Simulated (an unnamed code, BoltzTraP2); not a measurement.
# GeF2 (invented, rutile type): band edges, effective masses and transport, part 2 of 4

How do electrons and holes move in GeF2 (invented, rutile type)? Find the band edges, their curvature and the transport coefficients against doping.

unnamed code; DFT PBEsol, scalar-relativistic, plane waves, PAW.

So far, gap on the ground-state mesh (eV): step 2 (a first look on a coarse mesh) 1.78; step 3 (relaxing cell and atoms) 2.78; step 4 (relaxing cell and atoms, k-mesh 6×6×8, smearing width 0.02 eV) 2.77. The relaxed cell has a = 5.163, c = 3.492 Å (conventional setting).

### Step 5. Tight relaxation

The runs that follow take small differences, which need a base closer to rest than an ordinary relaxation gives.

input.yaml

```yaml
crystal:
  lattice:
    - [5.1632894328, 0.0, 0.0]
    - [0.0, 5.1632894328, 0.0]
    - [0.0, 0.0, 3.4919052623]
  atoms:
    - { symbol: Ge, position: [0.0, 0.0, 0.0] }
    - { symbol: Ge, position: [0.5, 0.5, 0.5] }
    - { symbol: F, position: [0.3024335637, 0.3024335637, 0.0] }
    - { symbol: F, position: [0.6975664363, 0.6975664363, 0.0] }
    - { symbol: F, position: [0.8024335637, 0.1975664363, 0.5] }
    - { symbol: F, position: [0.1975664363, 0.8024335637, 0.5] }
kpoints:
  mp_grid: { grid: [6, 6, 8] }
hamiltonian:
  xc: pbesol
scf:
  occupations: { method: fixed }
output:
  forces: true
  stress: true
  eigenvalues: true
relax:
  adjacent_minimum: "off"
  f_tol: 0.001
  max_steps: 60
  cell: { stress_tol: 0.01 }
```

The run is started by

```bash
> dft run input.yaml --threads 4 --pin off --max-ram 9216MiB --backend cpu --events-out ev --progress --plain --runs-dir out
```

Numbers of over 12 decimals in the logs are rounded to 6 here.

Log:

```text
[...]
Crystal: 6 atoms, lattice volume = 93.093 Å³
Basis set: ecut = 420 eV, 1835 PW (Γ), exchange–correlation on 72×72×48 points (8 copies of the dense FFT grid, shifted against one another)
Bands: 34, of which v1, the nominal top of the filled ones, is band 28 counted from 1 (27 counted from 0)
Symmetry: 16 space group operations
[...]
k-points: 50 of 288
[...]
cell:  # Å, volume = 93.1183 Å³
    - [5.163383, 0.0, 0.0]
    - [0.0, 5.163383, 0.0]
    - [0.0, 0.0, 3.492742]
  atoms:
    - { symbol: Ge, position: [0, 0.0, 0.0] }
    - { symbol: Ge, position: [0.5, 0.5, 0.5] }
    - { symbol: F, position: [0.302464, 0.302464, 0.0] }
    - { symbol: F, position: [0.697536, 0.697536, 0.0] }
    - { symbol: F, position: [0.802464, 0.197536, 0.5] }
    - { symbol: F, position: [0.197536, 0.802464, 0.5] }
[key lines of the parts left out:]
SCF converged after 7 iterations
Free energy (F): -11709.076538 eV
Fermi energy:    4.284397 eV
P = ⅓ Tr σ = 0.0055 GPa (0.055 kbar)
```

It took 3.1 s on 4 threads of Intel Xeon 6975P-C (Granite Rapids), shared host; peak memory 0.52 GiB; 11 s of CPU time.

Little changed from the start: no atom moved by 0.005 Å and no cell edge by 0.1 %.

Numbers from this step:

| Property | Result |
| --- | --- |
| free energy | -11709.0765 eV |
| pressure | 0.005456 GPa |
| gap on the ground-state mesh | 2.776 eV |
| direct gap on the ground-state mesh | 2.876 eV |

### Step 6. Band mesh and path

Transport needs the bands over the whole zone. They are solved at fixed density on 10×10×14 points, with empty bands.

input.yaml

```yaml
crystal:
  lattice:
    - [5.1633829729, 0.0, 0.0]
    - [0.0, 5.1633829729, 0.0]
    - [0.0, 0.0, 3.4927424913]
  atoms:
    - { symbol: Ge, position: [0.0, 0.0, 0.0] }
    - { symbol: Ge, position: [0.5, 0.5, 0.5] }
    - { symbol: F, position: [0.3024637504, 0.3024637504, 0.0] }
    - { symbol: F, position: [0.6975362496, 0.6975362496, 0.0] }
    - { symbol: F, position: [0.8024637504, 0.1975362496, 0.5] }
    - { symbol: F, position: [0.1975362496, 0.8024637504, 0.5] }
kpoints:
  mp_grid: { grid: [6, 6, 8] }
  band_path:
    path:
      - [[0.0, 0.0, 0.0], [0.0, 0.5, 0.0], [0.5, 0.5, 0.0], [0.0, 0.0, 0.0], [0.0, 0.0, 0.5], [0.0, 0.5, 0.5], [0.5, 0.5, 0.5], [0.0, 0.0, 0.5]]
      - [[0.0, 0.5, 0.0], [0.0, 0.5, 0.5]]
      - [[0.5, 0.5, 0.0], [0.5, 0.5, 0.5]]
    npoints: 8
hamiltonian:
  xc: pbesol
scf:
  occupations: { method: gaussian, width: 0.01 }
  n_extra_bands: 12
output:
  eigenvalues: true
  boltztrap: { nscf_kmesh: [10, 10, 14] }
checkpoint:
  read: start.run
  write: ck
  compress: false
  write_wavefunctions: false
  write_every: 100000
```

Log:

```text
Warning: checkpoint.read: basis.xc_grid differs: saved 2, current 1 (points along each axis for each point of the dense box; where the key is left out runs that use forces, runs that use the stress, dielectric runs by a finite field, finite-displacement phonons, runs of phonons.displacement_patterns under a GGA or a meta-GGA, phonons by method: dfpt, dielectric runs by the response, runs on support functions, runs on [...]
[...]
Crystal: 6 atoms, lattice volume = 93.118 Å³
Basis set: ecut = 420 eV, 1835 PW (Γ)
Bands: 40, of which v1, the nominal top of the filled ones, is band 28 counted from 1 (27 counted from 0)
Symmetry: 16 space group operations
[...]
k-points: 50 of 288
[...]
SCF iter   1: F=—  HF=-11709.076706 eV  |F-HF|=—  |Δ(HF+E_count)|=         —  Δρ=1.15e-6  dr2=8.21e-10  ethr=1.38e-7  ⟨swp⟩=3.2  Hψ=12868  notcnv=0
eigensolver tolerance schedule: the retry pair's looser diagonalisation over-reported the residual by 94001.48 of it (diagonalisation noise at an unbounded share of the residual, at the tolerance the schedule requests for it); recorded, not acted on — ethr = c·dr2/N_el stays at c = 1.0e-1
[...]
SCF iter   2: F=-11709.076706 eV  HF=-11709.076706 eV  |F-HF|=5.69e-10  |Δ(HF+E_count)|=   4.56e-8  Δρ=5.59e-7  dr2=2.64e-10  ethr=1.47e-12  ⟨swp⟩=4.4  Hψ=6035  notcnv=0
SCF 1 converged in 2 iterations: F = -11709.076706 eV  dr2 = 2.64e-10
[...]
NSCF: frozen V_eff on 75 k-points
[...]
SCF converged after 2 iterations
Free energy (F): -11709.076706 eV
[...]
Internal energy: -11709.076706 eV  (E = F + TS)
E sigma→0 (E₀):  -11709.076706 eV
Fermi energy:    5.672375 eV
[...]
--- Band table (eV; the first three rows and the last of 50) ---
  k-point 0: bands = [... 24 lower, 0.7559, 0.7559, 1.0553, 4.1840, 7.0603, 7.0603, 9.8544, 10.4753, ... 8 higher]
  k-point 1: bands = [... 24 lower, 0.7366, 0.9038, 1.0117, 4.2440, 7.3988, 7.3988, 9.4462, 10.4680, ... 8 higher]
  k-point 2: bands = [... 24 lower, 0.6662, 0.8821, 1.9131, 4.2844, 8.2167, 8.2167, 8.8415, 10.1312, ... 8 higher]
  k-point 49: bands = [... 24 lower, 0.7046, 0.7046, 2.9789, 2.9789, 9.0431, 9.0431, 9.3098, 9.3098, ... 8 higher]
```

Run time: 3.8 s. Hardware: 4 threads; peak memory 0.57 GiB.

Numbers from this step:

* free energy: -11709.0767 eV

The electronic bands at the labelled points (eV, zero at the Fermi level of the run; v1 is the highest filled band, c1 the lowest empty one):

```
    point     v4     v3     v2     v1    c1    c2    c3    c4
        Γ  -4.92  -4.92  -4.62  -1.49  1.39  1.39  4.18  4.80
  halfway  -4.91  -4.73  -4.45  -1.99  1.67  1.67  4.21  4.42
        X  -4.87  -4.87  -3.17  -3.17  2.00  2.00  3.90  3.90
  halfway  -4.95  -4.95  -3.05  -3.05  1.79  1.79  4.19  4.19
        M  -5.04  -5.04  -2.94  -2.94  1.62  1.62  4.46  4.46
  halfway  -4.97  -4.81  -3.99  -2.27  1.52  1.98  3.84  4.60
        Γ  -4.92  -4.92  -4.62  -1.49  1.39  1.39  4.18  4.80
  halfway  -5.01  -4.79  -3.76  -1.39  2.54  2.54  3.17  4.46
        Z  -5.16  -5.16  -2.08  -2.08  3.06  3.06  4.09  4.09
  halfway  -5.11  -5.11  -2.03  -2.03  2.35  2.35  4.09  4.09
        R  -5.02  -5.02  -1.96  -1.96  1.84  1.84  4.09  4.09
  halfway  -4.99  -4.99  -2.35  -2.35  2.38  2.38  4.07  4.07
        A  -4.97  -4.97  -2.69  -2.69  3.37  3.37  3.64  3.64
  halfway  -5.12  -5.02  -2.35  -1.99  1.82  3.22  3.97  4.08
        Z  -5.16  -5.16  -2.08  -2.08  3.06  3.06  4.09  4.09
jump to X  -4.87  -4.87  -3.17  -3.17  2.00  2.00  3.90  3.90
  halfway  -4.94  -4.94  -2.53  -2.53  2.63  2.63  3.13  3.13
        R  -5.02  -5.02  -1.96  -1.96  1.84  1.84  4.09  4.09
jump to M  -5.04  -5.04  -2.94  -2.94  1.62  1.62  4.46  4.46
  halfway  -5.00  -5.00  -2.72  -2.72  2.51  2.51  3.97  3.97
        A  -4.97  -4.97  -2.69  -2.69  3.37  3.37  3.64  3.64
```

The path shows an indirect gap of 2.78 eV (valence top between Γ and Z, conduction bottom at Γ). The least direct gap is 2.88 eV.

### Step 7. Locating the extrema

An extremum need not lie on a mesh point. Small steps around each candidate give slope and curvature, and a Newton step moves towards the true extremum.

input.yaml, the sections that differ from step 6:

```yaml
kpoints:
  mp_grid: { grid: [6, 6, 8] }
output:
  eigenvalues: true
  eigenstates:
    kpoints:
      - [0.2, 0.3, -0.5]
      - [0.25, 0.3, -0.5]
      - [0.2, 0.35, -0.5]
      - [0.2, 0.3, -0.46617777]
      - [0.235355339, 0.335355339, -0.5]
      - [0.235355339, 0.264644661, -0.5]
      - [0.235355339, 0.3, -0.476084072]
      - [0.235355339, 0.3, -0.523915928]
      [... 30 more points cut here ...]
# crystal, hamiltonian, scf, checkpoint: as in step 6
```

Log:

```text
[...]
Crystal: 6 atoms, lattice volume = 93.118 Å³
Basis set: ecut = 420 eV, 1835 PW (Γ)
Bands: 40, of which v1, the nominal top of the filled ones, is band 28 counted from 1 (27 counted from 0)
Symmetry: 16 space group operations
[...]
k-points: 50 of 288
[...]
SCF iter   2: F=-11709.076706 eV  HF=-11709.076706 eV  |F-HF|=5.69e-10  |Δ(HF+E_count)|=   4.56e-8  Δρ=5.59e-7  dr2=2.64e-10  ethr=1.47e-12  ⟨swp⟩=4.4  Hψ=6035  notcnv=0
SCF 1 converged in 2 iterations: F = -11709.076706 eV  dr2 = 2.64e-10
[...]
SCF converged after 2 iterations
Free energy (F): -11709.076706 eV
[...]
Internal energy: -11709.076706 eV  (E = F + TS)
E sigma→0 (E₀):  -11709.076706 eV
Fermi energy:    5.672375 eV
[...]
--- Band table (eV; the first three rows and the last of 50) ---
  k-point 0: bands = [... 24 lower, 0.7559, 0.7559, 1.0553, 4.1840, 7.0603, 7.0603, 9.8544, 10.4753, ... 8 higher]
  k-point 1: bands = [... 24 lower, 0.7366, 0.9038, 1.0117, 4.2440, 7.3988, 7.3988, 9.4462, 10.4680, ... 8 higher]
  k-point 2: bands = [... 24 lower, 0.6662, 0.8821, 1.9131, 4.2844, 8.2167, 8.2167, 8.8415, 10.1312, ... 8 higher]
  k-point 49: bands = [... 24 lower, 0.7046, 0.7046, 2.9789, 2.9789, 9.0431, 9.0431, 9.3098, 9.3098, ... 8 higher]
```

Wall time 1.5 s (4 threads); peak memory 0.49 GiB.

### Step 8. Search between mesh points

input.yaml, the sections that differ from step 7:

```yaml
output:
  eigenvalues: true
  eigenstates:
    kpoints:
      - [0.249592413, 0.243736401, -0.5]
      - [0.26625908, 0.243736401, -0.5]
      - [0.249592413, 0.260403068, -0.5]
      - [0.249592413, 0.243736401, -0.488725923]
      - [0.261377526, 0.255521514, -0.5]
      - [0.261377526, 0.231951288, -0.5]
      - [0.261377526, 0.243736401, -0.492028024]
      - [0.261377526, 0.243736401, -0.507971976]
      [... 30 more points cut here ...]
# crystal, kpoints, hamiltonian, scf, checkpoint: as in step 7
```

Log:

```text
[...]
Crystal: 6 atoms, lattice volume = 93.118 Å³
Basis set: ecut = 420 eV, 1835 PW (Γ)
Bands: 40, of which v1, the nominal top of the filled ones, is band 28 counted from 1 (27 counted from 0)
Symmetry: 16 space group operations
[...]
k-points: 50 of 288
[...]
--- Band table (eV; the first three rows and the last of 50) ---
  k-point 0: bands = [... 24 lower, 0.7559, 0.7559, 1.0553, 4.1840, 7.0603, 7.0603, 9.8544, 10.4753, ... 8 higher]
  k-point 1: bands = [... 24 lower, 0.7366, 0.9038, 1.0117, 4.2440, 7.3988, 7.3988, 9.4462, 10.4680, ... 8 higher]
  k-point 2: bands = [... 24 lower, 0.6662, 0.8821, 1.9131, 4.2844, 8.2167, 8.2167, 8.8415, 10.1312, ... 8 higher]
  k-point 49: bands = [... 24 lower, 0.7046, 0.7046, 2.9789, 2.9789, 9.0431, 9.0431, 9.3098, 9.3098, ... 8 higher]
[key lines of the parts left out:]
SCF converged after 2 iterations
Free energy (F): -11709.076706 eV
Fermi energy:    5.672375 eV
```

Run time: 1.4 s. Hardware: 4 threads; peak memory 0.49 GiB; 5 s of CPU time.

### Step 9. Effective masses

The curvature is taken from levels at small steps around each extremum, in 13 directions and at two step lengths.

input.yaml, the sections that differ from step 8:

```yaml
output:
  eigenvalues: true
  eigenstates:
    kpoints:
      - [0.0, 0.0, 0.0]
      - [0.006574223, 0.0, 0.0]
      - [0.0, 0.006574223, 0.0]
      - [0.0, 0.0, 0.004447098]
      - [0.004648678, 0.004648678, 0.0]
      - [0.004648678, -0.004648678, 0.0]
      - [0.004648678, 0.0, 0.003144573]
      - [0.004648678, 0.0, -0.003144573]
      [... 151 more points cut here ...]
# crystal, kpoints, hamiltonian, scf, checkpoint: as in step 8
```

Log:

```text
[...]
Crystal: 6 atoms, lattice volume = 93.118 Å³
Basis set: ecut = 420 eV, 1835 PW (Γ)
Bands: 40, of which v1, the nominal top of the filled ones, is band 28 counted from 1 (27 counted from 0)
Symmetry: 16 space group operations
[...]
k-points: 50 of 288
[...]
SCF iter   2: F=-11709.076706 eV  HF=-11709.076706 eV  |F-HF|=5.69e-10  |Δ(HF+E_count)|=   4.56e-8  Δρ=5.59e-7  dr2=2.64e-10  ethr=1.47e-12  ⟨swp⟩=4.4  Hψ=6035  notcnv=0
SCF 1 converged in 2 iterations: F = -11709.076706 eV  dr2 = 2.64e-10
[...]
SCF converged after 2 iterations
Free energy (F): -11709.076706 eV
[...]
Internal energy: -11709.076706 eV  (E = F + TS)
E sigma→0 (E₀):  -11709.076706 eV
Fermi energy:    5.672375 eV
[...]
--- Band table (eV; the first three rows and the last of 50) ---
  k-point 0: bands = [... 24 lower, 0.7559, 0.7559, 1.0553, 4.1840, 7.0603, 7.0603, 9.8544, 10.4753, ... 8 higher]
  k-point 1: bands = [... 24 lower, 0.7366, 0.9038, 1.0117, 4.2440, 7.3988, 7.3988, 9.4462, 10.4680, ... 8 higher]
  k-point 2: bands = [... 24 lower, 0.6662, 0.8821, 1.9131, 4.2844, 8.2167, 8.2167, 8.8415, 10.1312, ... 8 higher]
  k-point 49: bands = [... 24 lower, 0.7046, 0.7046, 2.9789, 2.9789, 9.0431, 9.0431, 9.3098, 9.3098, ... 8 higher]
```

Elapsed: 3.1 s, on 4 threads; peak memory 0.58 GiB; 12 s of CPU time.

This step gave:

```yaml
gap: 2.770 eV
least_direct_gap_at_the_extrema: 2.876 eV
```

Principal masses from central differences at 0.008 and 0.03 1/Å; none where several bands meet, where no mass tensor could be fitted or where the gap at the point is too small for a parabola. Band extrema:

```
      band             point      k1      k2      k3  valleys in the zone  degeneracy  E - E_VBM (eV)  direct gap there (eV)  m1 (m_e)  m2 (m_e)  m3 (m_e)  DOS mass of one valley (m_e)  conductivity mass (m_e)  non-parabolicity (1/eV)
conduction                 Γ       0       0       0                    1           2            2.77                  2.876         -         -         -                             -                        -                        -
conduction  (0.25,0.25,-0.5)  0.2467  0.2467    -0.5                    4           1           3.204                  3.808     0.292     0.824      14.8                          1.53                    0.638                        -
   valence          Γ-Z 0.45       0       0  0.2227                    2           1               0                  3.727      1.02      1.02      1.83                          1.24                      1.2                        -
```

Cartesian directions of the cell. Directional masses, by row:

```
      band             point  branch from the edge  offset from the edge (eV)  m along 100 (m_e)  m along 010 (m_e)  m along 001 (m_e)  m along 110 (m_e)  m along 101 (m_e)  m along 011 (m_e)  m along 111 (m_e)
conduction                 Γ                     1                          0               1.11               1.11              0.536               3.58              0.723              0.723               1.24
conduction                 Γ                     2                          0               1.04               1.04              0.536              0.632              0.709              0.709              0.595
conduction  (0.25,0.25,-0.5)                     1                          0              0.573              0.573              0.825              0.292              0.674              0.674              0.373
   valence          Γ-Z 0.45                     1                          0               1.02               1.02               1.83               1.02               1.31               1.31                1.2
```

The refined gap is 2.770 eV, 6 meV under the value on the ground-state mesh, which misses an extremum.

(Continued in part 3 of 4.)

[Launcher and loader lines and one remark on files are left out of these logs.]

[Logs are printed without paths, hosts, clocks, repeated set-up lines and the standing remarks that a program may print on its own settings, such as how far it seeks lower states.]

[Hosts, paths, dates, database ids (printed as entryN), source tags and the programs' standing remarks are cut or masked in the printed files.]
